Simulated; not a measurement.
# linear Cs chain: one chain at several levels of theory, part 2 of 3

Aim: how far do the period, the moment and the conductance of the linear Cs chain depend on the functional, the datasets and spin-orbit coupling, and at what cost?

DFT PBE, plane waves, PAW; relaxation of a chain's period (the session's first sound run).

So far. Step 2 (Relaxation of atoms and period, level PBE, cutoff 420 …): The cell's length comes to 4.965 Å with no moment.

### Step 3. The wire at its relaxed period, level PBE, k-mesh 1×1×17

This step: DFT PBE, plane waves, PAW; channels and complex bands of a perfect chain.

At the relaxed period the Bloch states of the perfect chain are found at each energy: those that move forward count the open channels, and those that decay describe how a disturbance dies away inside the wire itself. An energy step of 0.035 eV is under the 0.039 eV that the program asks for its thermal average at 300 K.

input.yaml

```yaml
crystal:
  lattice:
    - [12.0, 0.0, 0.0]
    - [0.0, 12.0, 0.0]
    - [0.0, 0.0, 4.964852623]
  atoms:
    - { symbol: Cs, position: [0.5, 0.5, 0.0] }
kpoints:
  mp_grid: { grid: [1, 1, 17] }
  band_path: { path: ["Γ", Z], npoints: 60 }
scf:
  occupations: { method: fermi_dirac, width: 0.05 }
hamiltonian:
  xc: pbe
output:
  transmission:
    e_range: [-2, 2]
    de: 0.035
    kmesh: [1, 1]
    reduced_basis: true
    leads: [[0, 0]]
  dos: { projected: true, e_range: [-6, 4] }
  write_potential: true
  write_density: true
  volumetric_format: npy
  elf: true
```

Command:

```
> dft run input.yaml --threads 4 --pin off --max-ram 16384MiB --backend cpu --events-out ev --progress --plain --runs-dir out
```

Numbers of over 12 decimals in the logs are rounded to 6 here.

What it wrote:

```text
[...]
Crystal: 1 atoms, lattice volume = 714.939 Å³
Basis set: ecut = 420 eV, 13961 PW (Γ)
Bands: 9, of which v1, the nominal top of the filled ones, is band 5 counted from 1 (4 counted from 0)
Symmetry: 16 space group operations
[...]
k-points: 9 of 17
[...]
SCF iter   1: F=—  HF=-5670.394695 eV  |F-HF|=—  |Δ(HF+E_count)|=         —  Δρ=2.06e-4  dr2=9.99e-4  ethr=1.77e-3  ⟨swp⟩=7.8  Hψ=782  notcnv=0
[...]
SCF iter  10: F=-5670.399732 eV  HF=-5670.399732 eV  |F-HF|=7.26e-10  |Δ(HF+E_count)|=   2.43e-7  Δρ=3.41e-7  dr2=1.12e-9  ethr=1.11e-9  ⟨swp⟩=2.2  Hψ=287  notcnv=0
SCF 1 converged in 10 iterations: F = -5670.399732 eV  dr2 = 1.12e-9
[...]
NSCF: frozen V_eff on 61 k-points
transmission: 7 of 42 steps passed
transmission: 14 of 42 steps passed
[...]
transmission: 42 of 42 steps passed
WARN: The output density's exchange-correlation potential varies sharply where the density is thin. Do not read a vacuum level from v_tot or v_xc, or from such a field of the output density. On a cell that repeats whose density bears no net charge and no dipole along the vacuum's axis use v_es (v_loc + v_h of the components); under efield.dipole_correction with no amplitude use v_es + v_field, which holds any externa [...]
SCF converged after 10 iterations
Free energy (F): -5670.399732 eV
[...]
Internal energy: -5670.391497 eV  (E = F + TS)
E sigma→0 (E₀):  -5670.395615 eV
Entropy (-TS):   -0.008236 eV (-8.236 meV/atom)
Fermi energy:    -1.390820 eV
[...]
--- Band table (eV; the first three rows and the last of 9) ---
[...]
--- Transmission ---
  basis      : 1265 plane waves across, 7 finite elements along
  points     : 1, standing for a mesh of 1 x 1
  filling    : by the input's occupations and mesh, since the crystals that have channels conduct as metals do. If one of these is a semiconductor, that mesh has misplaced its level
  energies   : 115 from -2.000000 to 1.990000 eV about the Fermi level, 0.035000 eV apart; the leads are filled to 0.000000 eV, and channels, transmission and decay are at -0.005000 eV
  crystal 0  : Cs1, at the sites [0, 0], period 4.9649 Å: whole cells are its period
    offset         : up to 0.0000 Å between an atom of the period and one for which it stands
    filled         : 8.6 meV under the level at which it is neutral
    channels       : 1.000000e0 a spin
    conductance    : 5.3806e13 S/m² at 300 K; may be off by some 0.0 % by where its bands' edges are placed, 0.0 % from the distance to neutral
```

Elapsed: 76 s, on 4 threads of Arm Neoverse V1, shared host; peak memory 1.2 GiB; 4.4 min of CPU time.

Reading the cycles: dr2 is the Hartree energy of the density residual (eV), the measure of convergence; HF is the Harris–Foulkes estimate of the energy, which meets the free energy F at convergence.

This step gave:

- energy at zero smearing: -5670.3956 eV
- channels at the energy nearest the Fermi level, one spin: 1
- conductance of the lead as this run defines it: 1.0000 G₀
- band gap: 0 eV

Table of open channels of the lead, one spin by energy, zero at the Fermi level:

energy (eV), open channels of the lead, one spin and a bar:
```
   -0.600       0.00 
   -0.390       1.00 ########
   -0.215       1.00 ########
   -0.005       1.00 ########
    0.205       1.00 ########
    0.415       1.00 ########
    0.590       1.00 ########
    0.800       1.00 ########
    1.010       1.00 ########
    1.185       1.00 ########
    1.395       2.00 ###############
    1.605       3.00 ######################
    1.815       4.00 ##############################
```

The slowest values at each energy, most degenerate partners merged, listed up to 1.5 1/Å. Im kz of the slowest decaying states against energy, zero at the Fermi level:

```csv
energy (eV),decay 1 (Å⁻¹),decay 2 (Å⁻¹),decay 3 (Å⁻¹),decay 4 (Å⁻¹)
-2.000,0.437,0.811,0.833,0.976
-1.790,0.409,0.791,0.802,0.947
-1.615,0.383,0.774,0.775,0.921
-1.405,0.348,0.741,0.753,0.890
-1.195,0.306,0.707,0.730,0.858
-0.985,0.255,0.672,0.707,0.825
-0.810,0.199,0.641,0.686,0.796
-0.600,0.0833,0.604,0.660,0.759
-0.390,0.565,0.632,0.721,0.748
-0.215,0.531,0.607,0.687,0.714
-0.005,0.489,0.574,0.644,0.669
0.205,0.445,0.539,0.598,0.620
0.415,0.397,0.499,0.548,0.566
0.590,0.353,0.461,0.502,0.513
0.800,0.293,0.406,0.437,0.439
1.010,0.218,0.329,0.330,0.366
1.185,0.119,0.125,0.211,0.290
1.395,0.151,0.218,0.309,0.482
1.605,0.173,0.276,0.421,0.629
1.815,0.284,0.349,0.583,0.602
```

Electronic bands along the path, in eV, zero at the Fermi level:

```csv
point,band 5,band 6,band 7,band 8,band 9
Γ,-0.56,1.20,1.20,1.27,1.47
halfway,0.01,1.28,1.28,1.76,1.80
Z,1.22,1.25,1.25,1.34,2.39
```

The electronic bands as a text plot (rows in eV, shown from -0.6 to 1.5 only):

```
    1.4 |              ***                                    **
    1.3 |       *******                                         *
    1.3 |*******   **********************************************
    1.2 |**********                                            **
    1.1 |                                                    **
    1.0 |                                                  **
    0.9 |                                                **
    0.8 |                                              **
    0.8 |                                            **
    0.7 |                                          **
    0.6 |                                         *
    0.5 |                                       **
    0.4 |                                     **
    0.3 |                                   **
    0.2 |                                 **
    0.2 |                               **
    0.1 |                            ***
    0.0 |                           *
   -0.1 |                        ***
   -0.2 |                     ***
   -0.3 |                  ***
   -0.3 |              ****
   -0.4 |           ***
   -0.5 |***********
         Γ                                                      Z
```

Valence density in the ca plane at fractional y = 0.500, with atoms of Cs within 0.2 Å of it. It is the smooth field of the valence electrons, not physical close to the nuclei.

Ten steps, logarithmic in the rise over the least value, from '0' (0.0 e/Å³) to '9' (1.0 e/Å³), each cell a mean:
```
00000000000000
00000000000000
00000000000000
00000000000000
00000000000000
00000000000000
00000000000000
11111111111111
44321111112234
87643221223578
99974322235899
69985322246998
89975322246899
99864222235789
66532111122456
32211111111223
11000000000001
00000000000000
00000000000000
00000000000000
00000000000000
00000000000000
00000000000000
00000000000000
```
Columns run along c (5.0 Å), rows up along a (12.0 Å). Atoms in or near the plane, at fractional coordinates: Cs at (0.00, 0.50).

ELF in the ca plane at fractional y = 0.500, with atoms of Cs within 0.2 Å of it. It is the smooth field of the valence electrons, not physical close to the nuclei.

Values, 24 rows by 14 columns, each cell a mean:
```
0.12 0.12 0.12 0.12 0.12 0.12 0.13 0.12 0.13 0.12 0.12 0.12 0.12 0.12
0.17 0.17 0.17 0.18 0.18 0.18 0.18 0.18 0.18 0.18 0.18 0.17 0.17 0.17
0.28 0.29 0.29 0.30 0.31 0.32 0.32 0.33 0.32 0.32 0.31 0.30 0.29 0.28
0.41 0.41 0.43 0.46 0.48 0.50 0.51 0.51 0.51 0.49 0.47 0.45 0.42 0.41
0.42 0.45 0.50 0.56 0.63 0.68 0.70 0.71 0.69 0.66 0.60 0.53 0.47 0.43
0.24 0.27 0.35 0.48 0.63 0.75 0.80 0.81 0.78 0.70 0.57 0.42 0.31 0.25
0.06 0.08 0.12 0.22 0.42 0.67 0.81 0.84 0.77 0.56 0.32 0.16 0.09 0.07
0.06 0.05 0.05 0.07 0.18 0.45 0.72 0.79 0.62 0.31 0.12 0.06 0.05 0.05
0.40 0.32 0.19 0.09 0.08 0.22 0.52 0.63 0.39 0.13 0.08 0.13 0.25 0.37
0.83 0.79 0.63 0.35 0.12 0.13 0.35 0.47 0.23 0.10 0.20 0.48 0.72 0.82
0.70 0.83 0.86 0.70 0.30 0.13 0.25 0.34 0.17 0.16 0.49 0.80 0.87 0.76
0.07 0.44 0.84 0.81 0.44 0.15 0.21 0.29 0.15 0.22 0.64 0.86 0.74 0.20
0.26 0.61 0.86 0.78 0.40 0.14 0.22 0.30 0.16 0.20 0.60 0.85 0.80 0.41
0.85 0.87 0.82 0.59 0.22 0.12 0.27 0.38 0.18 0.13 0.37 0.71 0.86 0.87
0.70 0.63 0.44 0.21 0.09 0.15 0.42 0.53 0.29 0.10 0.12 0.30 0.54 0.67
0.20 0.16 0.10 0.06 0.10 0.30 0.61 0.70 0.48 0.18 0.07 0.07 0.12 0.18
0.04 0.05 0.06 0.11 0.26 0.55 0.77 0.82 0.70 0.41 0.18 0.08 0.05 0.04
0.11 0.13 0.19 0.32 0.53 0.72 0.82 0.84 0.79 0.64 0.43 0.26 0.16 0.12
0.33 0.37 0.44 0.54 0.65 0.73 0.77 0.78 0.76 0.70 0.60 0.50 0.40 0.35
0.44 0.46 0.49 0.54 0.58 0.62 0.64 0.64 0.63 0.60 0.56 0.52 0.48 0.45
0.36 0.36 0.38 0.39 0.41 0.42 0.43 0.43 0.43 0.41 0.40 0.38 0.37 0.36
0.23 0.23 0.24 0.24 0.25 0.26 0.26 0.26 0.26 0.26 0.25 0.24 0.24 0.23
0.14 0.14 0.14 0.15 0.15 0.15 0.15 0.15 0.15 0.15 0.15 0.15 0.14 0.14
0.11 0.11 0.11 0.11 0.11 0.12 0.12 0.12 0.12 0.12 0.11 0.11 0.11 0.11
```
Columns run along c (5.0 Å), rows up along a (12.0 Å). Atoms in or near the plane, at fractional coordinates: Cs at (0.00, 0.50).

Electrostatic potential energy in the ca plane at fractional y = 0.500, with atoms of Cs within 0.2 Å of it. With pseudopotentials it is smooth inside the atoms' cores, unlike the true potential.

Ten even steps from '_' (-28 eV) to '@' (1 eV), each cell a mean:
```
@@@@@@@@@@@@@@@@@@@@@@@@@@@@
@@@@@@@@@@@@@@@@@@@@@@@@@@@@
@@@@@@@@@@@@@@@@@@@@@@@@@@@@
@@@@@@@@@@@@@@@@@@@@@@@@@@@@
@@@@@@@@@@@@@@@@@@@@@@@@@@@@
@@@@@@@@@@@@@@@@@@@@@@@@@@@@
@@@@@@@@@@@@@@@@@@@@@@@@@@@@
@@@@@@@@@@@@@@@@@@@@@@@@@@@@
%%%%%%@@@@@@@@@@@@@@@@@@%%%%
==++##%%@@@@@@@@@@@@%%%%**++
____::**%%@@@@@@@@@@##==..__
______==%%@@@@@@@@%%##::____
______++%%@@@@@@@@%%##--____
__..==##%%@@@@@@@@@@%%**--..
**##%%%%@@@@@@@@@@@@@@%%####
%%@@@@@@@@@@@@@@@@@@@@@@@@%%
@@@@@@@@@@@@@@@@@@@@@@@@@@@@
@@@@@@@@@@@@@@@@@@@@@@@@@@@@
@@@@@@@@@@@@@@@@@@@@@@@@@@@@
@@@@@@@@@@@@@@@@@@@@@@@@@@@@
@@@@@@@@@@@@@@@@@@@@@@@@@@@@
@@@@@@@@@@@@@@@@@@@@@@@@@@@@
@@@@@@@@@@@@@@@@@@@@@@@@@@@@
@@@@@@@@@@@@@@@@@@@@@@@@@@@@
```
Columns run along c (5.0 Å; values clipped at the 3rd and 97th percentile), rows up along a (12.0 Å). Atoms in or near the plane, at fractional coordinates: Cs at (0.00, 0.50).

By hand: the program gives 5.3806 × 10^13 S/m² over the cell's cross-section of 144.00 Å² = 1.440 × 10^-18 m², so one cell conducts 7.748 × 10^-5 S. Divided by G0 = 2e²/h = 7.748 × 10^-5 S this is 1.00 G0, a resistance of 12.9 kΩ.

At the computed energy nearest the Fermi level there are 1 channel a spin, and the thermal average gives 1.000 G₀.

### Step 4. Relaxing the period

This step: DFT PBEsol, plane waves, PAW; relaxation of a chain's period.

The relaxation is repeated under another functional. PBEsol weakens PBE's gradient terms and usually lands between LDA and PBE.

input.yaml

```yaml
crystal:
  lattice:
    - [12.0, 0.0, 0.0]
    - [0.0, 12.0, 0.0]
    - [0.0, 0.0, 4.5384]
  atoms:
    - { symbol: Cs, position: [0.5, 0.5, 0.0], spin: 0.5 }
magnetization:
  spin_polarized: true
kpoints:
  mp_grid: { grid: [1, 1, 18] }
scf:
  occupations: { method: fermi_dirac, width: 0.05 }
hamiltonian:
  xc: pbesol
relax:
  cell: { fix: [a, b, alpha, beta, gamma] }
  max_steps: 60
```

What it wrote:

```text
[...]
Crystal: 1 atoms, lattice volume = 653.530 Å³
Basis set: ecut = 420 eV, 12847 PW (Γ), exchange–correlation on 162×162×64 points (8 copies of the dense FFT grid, shifted against one another)
Bands: 9, of which v1, the nominal top of the filled ones, is band 5 counted from 1 (4 counted from 0)
Symmetry: 16 space group operations
[...]
-0.016258       0.000000       0.000000
        0.000000      -0.016258       0.000000
        0.000000       0.000000       0.006836
  P = ⅓ Tr σ = -0.0086 GPa (-0.086 kbar)
--- Relaxed structure (4 steps of the walk, 4 accepted, 1 SCFs on fresh bases) ---
[...]
cell:  # Å, volume = 699.5973 Å³
    - [12.0, 0.0, 0.0]
    - [0.0, 12.0, 0.0]
    - [0.0, 0.0, 4.858314]
  atoms:
    - { symbol: Cs, position: [0.5, 0.5, 0.0] }
[key lines of the parts left out:]
SCF converged after 5 iterations
Magnetization: -0.0000 μB (4.5000 up, 4.5000 down)
Free energy (F): -5585.375366 eV
Fermi energy:    -1.359348 eV
```

Wall time 16 s (4 threads); peak memory 0.83 GiB; 58 s of CPU time.

Step by step:

```csv
step,energy less that of the first step (eV),largest force component (eV/Å),pressure (GPa),volume (Å³)
1,0.0000,0.0000,0.03,653.53
2,-0.0017,0.0000,0.03,655.78
3,-0.0163,0.0000,0.00,687.64
4,-0.0177,0.0000,-0.01,699.60
5*,-0.0177,0.0000,-0.01,699.60
```

Relaxation steps marked * repeat the geometry before them on a plane-wave basis chosen anew for their cell, so energy and pressure can jump there.

```csv
cell as run,before,after,change
c (Å),4.538,4.858,+7.0 %
```

The relaxed structure:

```xyz
1
Lattice="12.0000 0.0000 0.0000 0.0000 12.0000 0.0000 0.0000 0.0000 4.8583" Properties=species:S:1:pos:R:3
Cs    6.0000    6.0000    0.0000
```

The cell's length comes to 4.858 Å, -2.1 % against the first run, with no moment.

The cell grew by 7.0 % in its periodic edges.

### Step 5. The perfect wire, level PBEsol, k-mesh 1×1×17

This step: DFT PBEsol, plane waves, PAW; channels and complex bands of a perfect chain.

The channels are counted again under PBEsol, at the period that it gave.

input.yaml

```yaml
crystal:
  lattice:
    - [12.0, 0.0, 0.0]
    - [0.0, 12.0, 0.0]
    - [0.0, 0.0, 4.8583143432]
  atoms:
    - { symbol: Cs, position: [0.5, 0.5, 0.0] }
kpoints:
  mp_grid: { grid: [1, 1, 17] }
  band_path: { path: ["Γ", Z], npoints: 60 }
scf:
  occupations: { method: fermi_dirac, width: 0.05 }
hamiltonian:
  xc: pbesol
output:
  transmission:
    e_range: [-2, 2]
    de: 0.035
    kmesh: [1, 1]
    reduced_basis: true
    leads: [[0, 0]]
  dos: { projected: true, e_range: [-6, 4] }
```

What it wrote:

```text
[...]
Crystal: 1 atoms, lattice volume = 699.597 Å³
Basis set: ecut = 420 eV, 13657 PW (Γ)
Bands: 9, of which v1, the nominal top of the filled ones, is band 5 counted from 1 (4 counted from 0)
Symmetry: 16 space group operations
[...]
k-points: 9 of 17
[...]
Fermi energy:    -1.375375 eV
[...]
--- Band table (eV; the first three rows and the last of 9) ---
[...]
--- Transmission ---
  basis      : 1265 plane waves across, 6 finite elements along
  points     : 1, standing for a mesh of 1 x 1
[...]
crystal 0  : Cs1, at the sites [0, 0], period 4.8583 Å: whole cells are its period
[...]
filled         : 11.3 meV under the level at which it is neutral
    channels       : 1.000000e0 a spin
[...]
[key lines of the parts left out:]
SCF converged after 6 iterations
Free energy (F): -5585.375062 eV
```

Wall time 63 s (4 threads); peak memory 1.2 GiB; 3.6 min of CPU time.

Table of open channels of the lead, one spin by energy, zero at the Fermi level:

```csv
energy (eV),"open channels of the lead, one spin"
-0.600,0
-0.390,1
-0.215,1
-0.005,1
0.205,1
0.415,1
0.590,1
0.800,1
1.010,1
1.185,1
1.395,2
1.605,3
1.815,4
```

At the computed energy nearest the Fermi level there are 1 channel a spin, and the thermal average gives 1.000 G₀.

### Step 6. Relaxing the period

This step: DFT RPBE, plane waves, PAW; relaxation of a chain's period.

The relaxation is repeated under another functional. RPBE strengthens the exchange enhancement and tends to longer, weaker bonds than PBE.

input.yaml

```yaml
crystal:
  lattice:
    - [12.0, 0.0, 0.0]
    - [0.0, 12.0, 0.0]
    - [0.0, 0.0, 4.5384]
  atoms:
    - { symbol: Cs, position: [0.5, 0.5, 0.0], spin: 0.5 }
magnetization:
  spin_polarized: true
kpoints:
  mp_grid: { grid: [1, 1, 18] }
scf:
  occupations: { method: fermi_dirac, width: 0.05 }
hamiltonian:
  xc: rpbe
relax:
  cell: { fix: [a, b, alpha, beta, gamma] }
  max_steps: 60
```

What it wrote:

```text
[...]
Crystal: 1 atoms, lattice volume = 653.530 Å³
Basis set: ecut = 420 eV, 12847 PW (Γ), exchange–correlation on 162×162×64 points (8 copies of the dense FFT grid, shifted against one another)
Bands: 9, of which v1, the nominal top of the filled ones, is band 5 counted from 1 (4 counted from 0)
Symmetry: 16 space group operations
[...]
-0.017859       0.000000       0.000000
        0.000000      -0.017859       0.000000
        0.000000       0.000000       0.002217
  P = ⅓ Tr σ = -0.0112 GPa (-0.112 kbar)
--- Relaxed structure (6 steps of the walk, 6 accepted, 1 SCFs on fresh bases) ---
[...]
cell:  # Å, volume = 741.5165 Å³
    - [12.0, 0.0, 0.0]
    - [0.0, 12.0, 0.0]
    - [0.0, 0.0, 5.149420]
  atoms:
    - { symbol: Cs, position: [0.5, 0.5, 0.0] }
[key lines of the parts left out:]
SCF converged after 9 iterations
Magnetization: -0.0000 μB (4.5000 up, 4.5000 down)
Free energy (F): -5680.130029 eV
Fermi energy:    -1.339351 eV
```

Elapsed: 25 s, on 4 threads; peak memory 0.88 GiB; 94 s of CPU time.

The steps of the relaxation:

```csv
step,energy less that of the first step (eV),largest force component (eV/Å),pressure (GPa),volume (Å³)
1,0.0000,0.0000,0.06,653.53
2,-0.0053,0.0000,0.06,657.49
3,-0.0363,0.0000,0.02,689.35
4,-0.0506,0.0000,0.00,721.21
5,-0.0528,0.0000,-0.01,737.49
6,-0.0529,0.0000,-0.01,741.52
7*,-0.0531,0.0000,-0.01,741.52
```

Relaxation steps marked * repeat the geometry before them on a plane-wave basis chosen anew for their cell, so energy and pressure can jump there.

```csv
cell as run,before,after,change
c (Å),4.538,5.149,+13.5 %
```

The relaxed structure:

```
Cs
1.0
    12.00000    0.00000    0.00000
     0.00000   12.00000    0.00000
     0.00000    0.00000    5.14942
Cs
1
Direct
  0.50000 0.50000 0.00000
```

The cell's length comes to 5.149 Å, +3.7 % against the first run, with no moment. That is +13 % against the start, more than a small adjustment.

The cell grew by 13.5 % in its periodic edges.

### Step 7. The wire at its relaxed period, level RPBE, k-mesh 1×1×16

This step: DFT RPBE, plane waves, PAW; channels and complex bands of a perfect chain.

The channels are counted again under RPBE, at the period that it gave.

input.yaml

```yaml
crystal:
  lattice:
    - [12.0, 0.0, 0.0]
    - [0.0, 12.0, 0.0]
    - [0.0, 0.0, 5.149420194]
  atoms:
    - { symbol: Cs, position: [0.5, 0.5, 0.0] }
kpoints:
  mp_grid: { grid: [1, 1, 16] }
  band_path: { path: ["Γ", Z], npoints: 60 }
scf:
  occupations: { method: fermi_dirac, width: 0.05 }
hamiltonian:
  xc: rpbe
output:
  transmission:
    e_range: [-2, 2]
    de: 0.035
    kmesh: [1, 1]
    reduced_basis: true
    leads: [[0, 0]]
  dos: { projected: true, e_range: [-6, 4] }
```

What it wrote:

```text
[...]
Crystal: 1 atoms, lattice volume = 741.517 Å³
Basis set: ecut = 420 eV, 14537 PW (Γ)
Bands: 9, of which v1, the nominal top of the filled ones, is band 5 counted from 1 (4 counted from 0)
Symmetry: 16 space group operations
[...]
k-points: 9 of 16
[...]
Fermi energy:    -1.343684 eV
[...]
--- Band table (eV; the first three rows and the last of 9) ---
[...]
--- Transmission ---
  basis      : 1265 plane waves across, 7 finite elements along
  points     : 1, standing for a mesh of 1 x 1
[...]
crystal 0  : Cs1, at the sites [0, 0], period 5.1494 Å: whole cells are its period
[...]
filled         : 0.8 meV over the level at which it is neutral
    channels       : 1.000000e0 a spin
[...]
[key lines of the parts left out:]
SCF converged after 6 iterations
Free energy (F): -5680.129513 eV
```

Elapsed: 78 s, on 4 threads; peak memory 1.3 GiB.

At the computed energy nearest the Fermi level there are 1 channel a spin, and the thermal average gives 1.000 G₀.

### Step 8. The series together

Times are for 4 threads of Arm Neoverse V1, shared host. Results by setting:

```csv
no.,level,conductance of the lead as this run defines it (G₀),time,memory (GiB)
1,PBE,1.0000,76 s,1.2
2,PBEsol,1.0000,63 s,1.2
3,RPBE,1.0000,78 s,1.3
```

The runs together. Open channels of the lead against energy, zero at the Fermi level:

```csv
energy (eV),PBE,PBEsol,RPBE
-0.600,0,0,0
-0.495,1,1,1
-0.390,1,1,1
-0.285,1,1,1
-0.215,1,1,1
-0.110,1,1,1
-0.005,1,1,1
0.100,1,1,1
0.205,1,1,1
0.310,1,1,1
0.415,1,1,1
0.485,1,1,1
0.590,1,1,1
0.695,1,1,1
0.800,1,1,1
0.905,1,1,1
1.010,1,1,1
1.115,1,1,1
1.185,1,1,0
1.290,1,2,2
1.395,2,2,2
1.500,3,3,3
1.605,3,3,3
1.710,4,4,3
1.815,4,4,4
1.885,4,4,2
```

[end of part 2 of 3]

[Logs are printed without paths, hosts, clocks, repeated set-up lines and the standing remarks that a program may print on its own settings, such as how far it seeks lower states.]

[Hosts, paths, dates, database ids (printed as entryN), source tags and the programs' standing remarks are cut or masked in the printed files.]
